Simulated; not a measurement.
# How Ba(110) screens a field

Aim: image plane and induced charge of Ba(110).

Program: an electronic-structure code. Level of theory: plane-wave DFT, r2SCAN, built-in PAW. Results are calculated unless marked as measured.

Report form: the programs' logs are mostly left out.

## (1) The starting structure

The cell holds 7 atoms: 7 Ba. Cell: a = 4.347 Å, b = 4.347 Å, c = 39.298 Å, α = 90.0°, β = 90.0°, γ = 70.5°. Vacuum lies along c.

## (2) Atoms held, field 0

A sawtooth potential applies the field, turning back in the middle of the vacuum. With the dipole correction the typed value is the field outside the slab. The induced dipole is small, so the SCF threshold is tight.

The input, input.yaml:

```yaml
crystal:
  lattice:
    - [3.5496760416, -2.51, 0.0]
    - [3.5496760416, 2.51, 0.0]
    - [0.0, 0.0, 39.2980562493]
  atoms:
    - { symbol: Ba, position: [0.0, 0.0, 0.2290189607] }
    - { symbol: Ba, position: [0.5, 0.5, 0.3193459738] }
    - { symbol: Ba, position: [0.0, 0.0, 0.4096729869] }
    - { symbol: Ba, position: [0.5, 0.5, 0.5] }
    - { symbol: Ba, position: [0.0, 0.0, 0.5903270131] }
    - { symbol: Ba, position: [0.5, 0.5, 0.6806540262] }
    - { symbol: Ba, position: [0.0, 0.0, 0.7709810393] }
kpoints:
  mp_grid: { grid: [12, 12, 1] }
hamiltonian:
  xc: r2scan
scf:
  occupations: { method: fermi_dirac, width: 0.1 }
  convergence: { dr2_threshold: 1.0e-10 }
efield:
  axis: 3
  dipole_correction: true
  ramp_position: 0.97
  ramp_width: 0.06
  amplitude: 0
output:
  forces: true
  write_potential: true
  write_density: true
  volumetric_format: npy
```

Command:

```bash
> dft run input.yaml --threads 4 --pin off --max-ram 6144MiB --backend cpu --events-out ev --progress --plain --runs-dir out
```

It took 3.9 min on 4 threads of Arm Neoverse N1, shared host; peak memory 3.1 GiB.

Numbers from this step:

* energy at zero smearing: -41750.4357 eV
* work function, upper face: 2.430 eV
* dipole along the normal: 9.00e-8 e·Å

Running mean over 3.55 Å of the planar mean; the ramp of the sawtooth is left out. Table of electron's electrostatic potential energy less the Fermi level by z:

| z (Å) | electron's electrostatic potential energy less the Fermi level (eV) |
| --- | --- |
| 4 | 2.41 |
| 5 | 2.32 |
| 6 | 1.91 |
| 7 | -0.0405 |
| 8 | -2.70 |
| 9 | -3.24 |
| 10 | -3.06 |
| 11 | -2.97 |
| 12 | -2.96 |
| 13 | -2.98 |
| 14 | -3.00 |
| 15 | -3.00 |
| 16 | -3.00 |
| 17 | -2.99 |
| 18 | -2.99 |
| 19 | -2.98 |
| 20 | -2.98 |
| 21 | -2.98 |
| 22 | -2.99 |
| 23 | -2.99 |
| 24 | -3.00 |
| 25 | -3.00 |
| 26 | -2.98 |
| 27 | -2.96 |
| 28 | -2.96 |
| 29 | -3.02 |
| 30 | -3.20 |
| 31 | -3.06 |
| 32 | -0.947 |
| 33 | 1.58 |
| 34 | 2.26 |
| 35 | 2.40 |

Force by atom:

| atom | x (eV/Å) | y (eV/Å) | z (eV/Å) | size |
| --- | --- | --- | --- | --- |
| Ba1 | 0.0000 | 0.0000 | 0.0353 | 0.0353 |
| Ba2 | 0.0000 | 0.0000 | -0.0737 | 0.0737 |
| Ba3 | 0.0000 | 0.0000 | 0.0091 | 0.0091 |
| Ba4 | 0.0000 | 0.0000 | 0.0000 | 0.0000 |
| Ba5 | 0.0000 | 0.0000 | -0.0091 | 0.0091 |
| Ba6 | 0.0000 | 0.0000 | 0.0737 | 0.0737 |
| Ba7 | 0.0000 | 0.0000 | -0.0353 | 0.0353 |

The work function of the upper face is 2.43 eV.

## (3) Atoms held, field 0.03 V/Å

input.yaml: that of step 2 with these lines changed.

```diff
@@ -25,3 +25,3 @@
   ramp_width: 0.06
-  amplitude: 0
+  amplitude: 0.03
 output:
```

The job ended after 4 min (4 threads; peak memory 2.9 GiB).

The dipole is 0.0809 e·Å.

## (4) Atoms held, field -0.03 V/Å

input.yaml: that of step 3 with these lines changed.

```diff
@@ -25,3 +25,3 @@
   ramp_width: 0.06
-  amplitude: 0.03
+  amplitude: -0.03
 output:
```

The job ended after 4 min (4 threads; peak memory 2.9 GiB; 16 min of CPU time).

The dipole is -0.0809 e·Å.

## (5) Single point, field 0.1 V/Å

input.yaml: that of step 4 with these lines changed.

```diff
@@ -25,3 +25,3 @@
   ramp_width: 0.06
-  amplitude: -0.03
+  amplitude: 0.1
 output:
```

Elapsed: 4.3 min, on 4 threads; peak memory 2.9 GiB.

The dipole is 0.270 e·Å.

## (6) Single point, field -0.1 V/Å

input.yaml: that of step 5 with these lines changed.

```diff
@@ -25,3 +25,3 @@
   ramp_width: 0.06
-  amplitude: 0.1
+  amplitude: -0.1
 output:
```

Wall time 4.4 min (4 threads); peak memory 3.1 GiB; 18 min of CPU time.

The dipole is -0.270 e·Å.

## (7) Single point, field 0.15 V/Å

input.yaml: that of step 6 with these lines changed.

```diff
@@ -25,3 +25,3 @@
   ramp_width: 0.06
-  amplitude: -0.1
+  amplitude: 0.15
 output:
@@ -31 +31,2 @@
   volumetric_format: npy
+  elf: true
```

Wall time 6.1 min (4 threads); peak memory 2.9 GiB; 24 min of CPU time.

Running mean over 3.55 Å of the planar mean, with the applied field; the ramp of the sawtooth is left out. Electron's electrostatic potential energy less the Fermi level against z:

z (Å), electron's electrostatic potential energy less the Fermi level (eV) and a bar from the least value:
```
        4       2.13 ###########################
        5       2.17 ###########################
        6       1.85 ##########################
        7      -0.04 ################
        8      -2.68 ###
        9      -3.23 
       10      -3.06 #
       11      -2.97 #
       12      -2.96 #
       13      -2.98 #
       14      -3.00 #
       15      -3.00 #
       16      -3.00 #
       17      -2.99 #
       18      -2.99 #
       19      -2.98 #
       20      -2.98 #
       21      -2.98 #
       22      -2.99 #
       23      -2.99 #
       24      -3.00 #
       25      -3.00 #
       26      -2.98 #
       27      -2.96 #
       28      -2.96 #
       29      -3.01 #
       30      -3.20 
       31      -3.07 #
       32      -0.95 ############
       33       1.62 #########################
       34       2.40 #############################
       35       2.67 ##############################
```

The dipole is 0.405 e·Å.

## (8) The response

This step: plane-wave DFT, r2SCAN, built-in PAW; screening of a field by a metal slab.

The dipoles give the slope, and the difference of two potentials shows where the field is screened.

This step gave:

- equivalent conductor thickness p/(ε₀AE): 27.38 Å
- distance between the outer atoms: 21.30 Å
- inner field over outer field: 5.57e-4
- image plane, upper face: 3.028 Å
- induced electrons on the upper face over ε₀E: -0.9948
- image plane, lower face: 3.028 Å
- induced electrons on the lower face over ε₀E: 0.9948

Table of dipole of the cell by applied field:

| applied field (V/Å) | dipole of the cell (e·Å) |
| --- | --- |
| -0.100 | -0.270 |
| -0.030 | -0.0809 |
| 0.000 | 0 |
| 0.030 | 0.0809 |
| 0.100 | 0.270 |
| 0.150 | 0.405 |

Local field over the applied field, running mean. From the potentials at -0.03 and 0.03 V/Å; running mean over 3.55 Å. The local field over applied field by z:

z (Å), local field over applied field and a bar from the least value:
```
        5      0.816 ##############################
        6      0.552 #####################
        7      0.229 ##########
        8      0.012 ###
        9     -0.066 
       10     -0.026 #
       11      0.014 ###
       12      0.003 ##
       13     -0.004 ##
       14      0.001 ##
       15      0.004 ##
       16      0.001 ##
       17      0.000 ##
       18      0.000 ##
       19      0.001 ##
       20      0.001 ##
       21      0.000 ##
       22      0.000 ##
       23      0.001 ##
       24      0.003 ##
       25      0.003 ##
       26     -0.003 ##
       27     -0.001 ##
       28      0.013 ###
       29     -0.008 ##
       30     -0.063 
       31     -0.026 #
       32      0.149 #######
       33      0.454 ##################
       34      0.752 ############################
```

Electrons, planar mean, per unit field. The induced electron density by z:

z (Å), induced electron density (e/Å³ per V/Å) and a bar from the least value:
```
        5    0.00073 ##################
        6    0.00199 #########################
        7    0.00306 ##############################
        8    0.00083 ###################
        9   -0.00171 ######
       10    0.00000 ##############
       11    0.00037 ################
       12    0.00001 ###############
       13   -0.00015 ##############
       14    0.00000 ###############
       15    0.00006 ###############
       16    0.00001 ###############
       17   -0.00002 ##############
       18    0.00000 ###############
       19    0.00000 ###############
       20    0.00000 ###############
       21    0.00000 ###############
       22    0.00001 ###############
       23    0.00001 ###############
       24   -0.00005 ##############
       25   -0.00003 ##############
       26    0.00012 ###############
       27    0.00011 ###############
       28   -0.00033 #############
       29   -0.00021 #############
       30    0.00132 #####################
       31    0.00029 ################
       32   -0.00287 
       33   -0.00244 ##
       34   -0.00103 #########
```

By hand: between -0.03 and 0.03 V/Å the dipole changes by 0.1617 e·Å, a slope of 2.696 e·Å²/V. A perfect conductor of thickness t has p = ε₀AEt, so t = 180.95 × 2.696 / 17.819 = 27.37 Å (e/ε₀ = 180.95 V·Å, A in Å²). Less the 21.30 Å between the outer atoms, and halved, that puts each image plane 3.04 Å out.

The induced dipole is that of a conductor 27.38 Å thick.

## (9) Varying the input

This step: plane-wave DFT, r2SCAN, built-in PAW.

An input spoilt on purpose, to show how the run answers: it repeats the earlier run at 0.03 V/Å with crystal.atoms[0].spin to 2.0, and scf.max_iter set to 50.

input.yaml: that of step 7 with these lines changed.

```diff
@@ -6,3 +6,3 @@
   atoms:
-    - { symbol: Ba, position: [0.0, 0.0, 0.2290189607] }
+    - { symbol: Ba, position: [0.0, 0.0, 0.2290189607], spin: 2.0 }
     - { symbol: Ba, position: [0.5, 0.5, 0.3193459738] }
@@ -20,2 +20,3 @@
   convergence: { dr2_threshold: 1.0e-10 }
+  max_iter: 50
 efield:
@@ -25,3 +26,3 @@
   ramp_width: 0.06
-  amplitude: 0.15
+  amplitude: 0.03
 output:
@@ -31,2 +32 @@
   volumetric_format: npy
-  elf: true
```

Run time: 0.03 s. Hardware: 4 threads; peak memory 0.03 GiB.

The input was rejected at the start.

The program's message: “Error: inconsistent input (magnetization.spin_polarized): false but per-atom `spin:`, `per_species`, `initial_magnetization`, `magnetic_field`, or `spin_locking` is set”

The fault put into the input: a moment without spin polarisation.

## (10) Varying the input: efield.ramp_width = 0.15

Another changed input: it repeats the earlier run at 0.03 V/Å with efield.ramp_width from 0.06 to 0.15.

input.yaml: that of step 9 with these lines changed.

```diff
@@ -6,3 +6,3 @@
   atoms:
-    - { symbol: Ba, position: [0.0, 0.0, 0.2290189607], spin: 2.0 }
+    - { symbol: Ba, position: [0.0, 0.0, 0.2290189607] }
     - { symbol: Ba, position: [0.5, 0.5, 0.3193459738] }
@@ -20,3 +20,2 @@
   convergence: { dr2_threshold: 1.0e-10 }
-  max_iter: 50
 efield:
@@ -25,3 +24,3 @@
   ramp_position: 0.97
-  ramp_width: 0.06
+  ramp_width: 0.15
   amplitude: 0.03
```

Run time: 4 min. Hardware: 4 threads; peak memory 2.9 GiB; 16 min of CPU time.

This step gave:

```
energy at zero smearing : -41750.4368 eV
dipole along the normal : 0.07694 e·Å
```

Force by atom:

| atom | x (eV/Å) | y (eV/Å) | z (eV/Å) | size |
| --- | --- | --- | --- | --- |
| Ba1 | 0.0000 | 0.0000 | 0.0350 | 0.0350 |
| Ba2 | 0.0000 | 0.0000 | -0.0732 | 0.0732 |
| Ba3 | 0.0000 | 0.0000 | 0.0091 | 0.0091 |
| Ba4 | 0.0000 | 0.0000 | 0.0000 | 0.0000 |
| Ba5 | 0.0000 | 0.0000 | -0.0091 | 0.0091 |
| Ba6 | 0.0000 | 0.0000 | 0.0742 | 0.0742 |
| Ba7 | 0.0000 | 0.0000 | -0.0358 | 0.0358 |

| quantity | this run | earlier run | difference |
| --- | --- | --- | --- |
| dipole along the normal (e·Å) | 0.07694 | 0.08087 | -0.0039 |

It moves by -0.00393 e·Å.

## (11) Summary of results

```json
{"work function": "2.43 eV", "image plane, upper face": "3.03 Å", "induced electrons on the upper face over ε₀E": "-0.995", "equivalent conductor thickness p/(ε₀AE)": "27.4 Å", "inner field over outer field": "5.6e-4"}
```

In words: The induced charge has its centre 3.03 Å outside the outermost atoms; this is the plane from which a capacitor's gap or an image potential counts. The equivalent conductor thickness exceeds the distance between the outer atoms by 6.09 Å, about the sum of the two image-plane distances. In the middle of the slab the field is screened to under 0.5 % of its outer value. The atoms are held at bulk positions with the tabulated experimental lattice constant.

[Logs are printed without paths, hosts, clocks, repeated set-up lines and the standing remarks that a program may print on its own settings, such as how far it seeks lower states.]

[Hosts, paths, dates, database ids (printed as entryN), source tags and the programs' standing remarks are cut or masked in the printed files.]

[Maps of the electrostatic potential energy from the program leave out the sawtooth potential of an applied field or a dipole correction, so their vacuum need not be flat; planar profiles and work functions include it.]
